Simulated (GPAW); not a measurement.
## 1T-PbSTe monolayer: work function by functional and basis

The cell holds 3 atoms: 1 Te, 1 Pb and 1 S. Its edges and angles: a = 3.810 Å, b = 3.810 Å, c = 20.050 Å, α = 90.0°, β = 90.0°, γ = 120.0°. Vacuum lies along c.

```xyz
3
Lattice="3.8097 0.0000 0.0000 -1.9049 3.2993 0.0000 0.0000 0.0000 20.0505" Properties=species:S:1:pos:R:3
Te    1.9049    1.0998    8.0000
Pb    0.0000    0.0000   10.5161
S     0.0000    2.1995   12.0505
```

```yaml
method: GPAW, PAW setups; slab in vacuum (and 2 further levels or steps)
program: GPAW 26.7.0
settings_of_one_run: mode pw, cutoff 400 eV, PBE, k mesh (9, 9), fermi-dirac smearing, smearing width 0.05 eV, nbands 200, dipole on, probe 5.8 Å, vac 8 Å
cost: 9 runs, 37 min in all on 1 thread of Arm Neoverse N1, shared host (the runs of this entry)
notes: The relaxation of atoms and cell ran in a fully periodic cell without the dipole layer, so the atoms of this polar layer felt a small spurious field. The layer’s cell and atoms come from the relaxation; spin-orbit coupling and temperature are left out.
work_function_upper_and_lower_face: 5.975 and 5.255 eV
dipole_along_the_normal: -0.0503 e Å
```

With plane waves and PBE the work function is 5.97 eV on the upper face and 5.26 eV on the lower. The two faces differ by 0.72 eV, the step that the slab's dipole makes (e p/(ε0 A) gives 0.72 eV), so the dipole layer is needed.

[Logs are printed without paths, hosts, clocks, repeated set-up lines and the standing remarks that a program may print on its own settings, such as how far it seeks lower states.]

[Hosts, paths, dates, database ids (printed as entryN), source tags and the programs' standing remarks are cut or masked in the printed files.]
